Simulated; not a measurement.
# One crystal, many levels of theory: InTe (GaSe-type monolayer), part 2 of 2

Aim: the gap of InTe (GaSe-type monolayer) at several levels of theory on one structure, with the time that each takes.

Density functionals, hybrids and G0W0, plane waves, PAW. Known limits of the many-body steps: finite bands, screening cutoff and k mesh; no spin-orbit coupling in G0W0; d shells not analysed; screening cutoff under 40 eV in some runs.

So far. Step 5 (PBE0 on the 6×6×1 mesh): Over mesh and listed points the gap is 2.620 eV, from k = (0.067, 0.067, 0.000) to k = Γ. The least direct gap found is 2.661 eV, at k = Γ. On the 6×6×1 mesh alone the same run gives 2.657 eV, so that mesh misses an edge of PBE0: 2.657 − 2.620 = +0.037 eV. PBE0 against HSE06: 2.620 − 1.992 = +0.628 eV, with the same mesh, files and cutoff, and both edges at the same k points. The program's warnings for this run: xc potential rough in thin density.

In doubt: masses and optical values from hybrid runs of this build are listed as unsure (step 7), which bears on the screening that GW takes from such a start.

## 7. G0W0@HSE06, 6×6×1 mesh, 698 empty bands, screening to 66 eV, PAW set soft_1 files

This step: G0W0 on HSE06, plane waves, PAW; PAW set soft_1.

input.yaml reads:

```yaml
crystal:
  lattice:
    - [4.387624837, 0.0, 0.0]
    - [-2.1938124185, 3.7997945711, 0.0]
    - [0.0, 0.0, 34.4]
  atoms:
    - { symbol: In, position: [0.3333333333, 0.6666666667, 0.541019175] }
    - { symbol: In, position: [0.3333333333, 0.6666666667, 0.458980825] }
    - { symbol: Te, position: [0.6666666667, 0.3333333333, 0.5811509053] }
    - { symbol: Te, position: [0.6666666667, 0.3333333333, 0.4188490947] }
  periodic: [true, true, false]
kpoints:
  mp_grid: { grid: [6, 6, 1] }
hamiltonian:
  xc: hse06
  pseudopotentials: { kind: paw, paw: { folder: soft_1 } }
scf:
  occupations: { method: fixed }
gw:
  n_empty_bands: 698
  ecut_chi: 66.0
  qp_bands: [v2, c2]
  qp_kpoints: band_edges
  screening: { model: contour_deformation }
```

Started as:

```sh
$ dft run input.yaml --threads 3 --pin off --max-ram 92160MiB --backend cuda --events-out ev --progress --plain --runs-dir out --devices 1 --max-vram 13GiB
```

Numbers of over 12 decimals in the logs are rounded to 6 here.

The log of the run:

```text
GPUs: using 1 of 1 available (devices: 1).
[...]
GPU FFT provider: cuFFT
GPU libraries: cuBLAS 13.8.2, cuFFT 12.4.0, cuSOLVER 12.3.4
Crystal: 4 atoms, lattice volume = 573.519 Å³
Basis set: ecut = 420 eV, 11293 PW (Γ)
Bands: 35, of which v1, the nominal top of the filled ones, is band 29 counted from 1 (28 counted from 0)
Symmetry: 12 space group operations
[...]
k-points: 7 of 36 (time reversal used)
[...]
1    30     -3.0439    -9.8961    -3.0107   -13.3694  0.7838    -2.5775    -2.5814  root
     1    31     -2.5635    -6.8724    -3.2168   -10.3999  0.7892    -2.2508    -2.2527  root
[...]
6    28     -7.2696   -13.9629     1.1038   -12.4561  0.7650    -7.6762    -7.6726  root
     6    29     -7.1438   -15.1787     1.5297   -13.3203  0.7443    -7.4757    -7.4726  root
     6    30     -2.9947    -5.8475    -2.9351    -8.9885  0.7929    -2.7880    -2.7888  root
     6    31     -2.8706    -9.3986    -3.1248   -12.9668  0.7818    -2.4234    -2.4271  root
[key lines of the parts left out:]
Free energy (F): -25174.203248 eV
Fermi energy:    -5.904098 eV
```

Elapsed: 2.2 min, on 1 × NVIDIA H100 80GB HBM3 (shared by 6 runs) with 3 threads of AMD EPYC 7R13 (Zen 3), shared host; peak memory 3.5 GiB; 2.8 min of CPU time.

This step gave:

```
bands summed                                    : 727
plane waves in the screening matrix             : 651
G0W0 gap over the corrected points              : 2.823 eV
k of the valence top                            : 0, 0.1667, 0
k of the conduction bottom                      : 0, 0, 0
starting gap on the mesh                        : 2.030 eV
Z at the valence top                            : 0.7729
Z at the conduction bottom                      : 0.7948
least direct G0W0 gap over the corrected points : 2.836 eV
```

Over 6 of 7 irreducible mesh points the G0W0 gap is 2.823 eV, from k = (0.000, 0.167, 0.000) to k = Γ. The HSE06 gap of this run on the mesh is 2.030 eV. The two states that bound the G0W0 gap lie that far apart at the start, so the correction of the gap is 2.823 − 2.030 = +0.793 eV. G0W0@HSE06 against G0W0@PBE with 727 bands (a further run, in the table below): 2.823 − 2.381 = +0.442 eV, with the same mesh, files and cutoffs, and both edges at the same k points.

## 8. Gap and time by level

Each gap is the least one over the points named; times are wall times on shared hosts, not benchmarks. A G0W0 time includes the run's own self-consistent start. Runs with listed points see these and the mesh alone, so an edge that moves elsewhere is missed. Rows marked * are further runs, not shown as steps, whose inputs differ from the G0W0 step on the same start in the columns given; solver thresholds can differ too.

```tsv
level	mesh	files, cutoff	bands summed, screening	points	gap (eV)	valence top	conduction bottom	least direct gap (eV)	time
PBE	6×6×1	soft_1 PAW, 420 eV	-	mesh and path	1.325	(0.067, 0.067, 0.000)	Γ	1.379	13 s
PBE+SOC	6×6×1	soft_1 PAW, 420 eV	-	mesh and path	1.222	(0.033, 0.033, 0.000)	Γ	1.228	15 s
HSE06	6×6×1	soft_1 PAW, 420 eV	-	mesh and listed points	1.992	(0.067, 0.067, 0.000)	Γ	2.031	39 s
PBE0	6×6×1	soft_1 PAW, 420 eV	-	mesh and listed points	2.620	(0.067, 0.067, 0.000)	Γ	2.661	35 s
G0W0@PBE*	6×6×1	soft_1 PAW, 420 eV	275, 33 eV	all 7 irreducible mesh points	2.387	(0.000, 0.167, 0.000)	Γ	2.428	23 s
G0W0@PBE*	6×6×1	soft_1 PAW, 420 eV	727, 66 eV	all 7 irreducible mesh points	2.381	(0.000, 0.167, 0.000)	Γ	2.403	50 s
G0W0@PBE	6×6×1	soft_1 PAW, 420 eV	1531, 110 eV	all 7 irreducible mesh points	2.360	(0.000, 0.167, 0.000)	Γ	2.377	91 s
G0W0@PBE*	6×6×1	soft_1 PAW, 420 eV	2789, 165 eV	all 7 irreducible mesh points	2.319	(0.000, 0.167, 0.000)	Γ	2.335	6.3 min
G0W0@PBE*	9×9×1	soft_1 PAW, 420 eV	727, 66 eV	10 of 12 irreducible mesh points	2.413	(0.000, 0.111, 0.000)	Γ	2.467	2.9 min
G0W0@PBE*	3×3×1	soft_1 PAW, 420 eV	727, 66 eV	2 of 3 irreducible mesh points	1.869	Γ	Γ	1.869	23 s
G0W0@HSE06	6×6×1	soft_1 PAW, 420 eV	727, 66 eV	6 of 7 irreducible mesh points	2.823	(0.000, 0.167, 0.000)	Γ	2.836	2.2 min
```

## 9. Outcome

```
PBE, over mesh and path                                          : 1.325 eV
PBE+SOC, over mesh and path                                      : 1.222 eV
HSE06, over mesh and listed points                               : 1.992 eV
PBE0, over mesh and listed points                                : 2.620 eV
G0W0@PBE (1531 bands, 6×6×1), over all 7 irreducible mesh points : 2.360 eV
G0W0@HSE06, over 6 of 7 irreducible mesh points                  : 2.823 eV
known limits                                                     : finite bands, screening cutoff and k mesh; no spin-orbit coupling in G0W0; d shells not analysed; screening cutoff under 40 eV in some runs
```

The rows run from 1.222 eV (PBE+SOC) to 2.823 eV (G0W0@HSE06). They differ in mesh, bands and screening cutoff of G0W0 and the points over which the gap was sought as well as in level, so only pairs that share these are like for like. HSE06 against PBE: 1.992 − 1.325 = +0.667 eV, with the same mesh, files and cutoff, and both edges at the same k points. PBE0 against HSE06: 2.620 − 1.992 = +0.628 eV, with the same mesh, files and cutoff, and both edges at the same k points. G0W0@HSE06 against G0W0@PBE with 727 bands: 2.823 − 2.381 = +0.442 eV, with the same mesh, files and cutoffs, and both edges at the same k points. G0W0@PBE (1531 bands, 6×6×1) moves the gap of its own start on the mesh by 2.360 − 1.356 = +1.004 eV, between the same two levels. Over mesh and path, PBE puts the valence top at k = (0.067, 0.067, 0.000), where no G0W0 correction was computed. The G0W0 gap over the whole zone is therefore not known from this run; at its settings it can only be equal to or under the 2.360 eV found, and no correction is carried over from another point. For the start itself the gap is 1.325 eV over mesh and path and 1.356 eV on the mesh of the G0W0 run. G0W0@HSE06 moves the gap of its own start on the mesh by 2.823 − 2.030 = +0.793 eV, between the same two levels. Over mesh and listed points, HSE06 puts the valence top at k = (0.067, 0.067, 0.000), where no G0W0 correction was computed. The G0W0 gap over the whole zone is therefore not known from this run; at its settings it can only be equal to or under the 2.823 eV found, and no correction is carried over from another point. For the start itself the gap is 1.992 eV over mesh and listed points and 2.030 eV on the mesh of the G0W0 run. What spin-orbit coupling does to the G0W0 levels was not computed, so no sum with the G0W0 gap is formed. For G0W0@PBE: from 275 bands and 33 eV to 2789 bands and 165 eV the gap moves by 2.319 − 2.387 = −0.068 eV (rung by rung 2.387, 2.381, 2.360, 2.319 eV); bands and screening cutoff rise together, so their parts are not told apart. A line in one over the bands through the two highest rungs gives 2.319 + (2.319 − 2.360) × 1531 / (2789 − 1531) = 2.269 eV, and through the pair below 2.360 + (2.360 − 2.381) × 727 / (1531 − 727) = 2.341 eV. The two differ by 0.072 eV, not under the 0.030 eV asked, so the law does not hold well over these rungs and the limit is not known. The other G0W0 rows are shown at one basis each (727 bands), so their distance from the limit is not known here. With the 9×9×1 mesh in place of the 6×6×1 mesh and all else as in the G0W0@PBE row with 727 bands, the gap differs by 2.413 − 2.381 = +0.032 eV, and that of the start by 1.327 − 1.356 = −0.029 eV; an edge lies at another k point, so this need not be the shift of one pair of states. With the 3×3×1 mesh in place of the 6×6×1 mesh and all else as in the G0W0@PBE row with 727 bands, the gap differs by 1.869 − 2.381 = −0.512 eV, and that of the start by 1.378 − 1.356 = +0.022 eV; an edge lies at another k point, so this need not be the shift of one pair of states. For the further run with 2789 bands on the 6×6×1 mesh, the program warns: eigensolver not converged; subspace factor gpu capped. The G0W0 runs are scalar-relativistic. One-shot GW is known to converge slowly in bands for compounds with shallow d shells. The cell holds In; the filling of the d shell and its place against the gap were not analysed here. G0W0 is shown with one set of atomic data (soft_1 PAW), so the error from the files is not known here. A screening cutoff under 40 eV is crude: G0W0@PBE with 275 bands at 33 eV.

[Paths, hosts, dates, memory and timing lines, banners, echoed tables and standing remarks are left out of the program output.]

[Logs are printed without paths, hosts, clocks, repeated set-up lines and the standing remarks that a program may print on its own settings, such as how far it seeks lower states.]

[Runs of the session that timed out or met a known fault of the program may be left out.]

[Cells called generated may have been cut or substituted from an entry of the Crystallography Open Database or the Materials Project.]

[Hosts, paths, dates, database ids (printed as entryN), source tags and the programs' standing remarks are cut or masked in the printed files.]
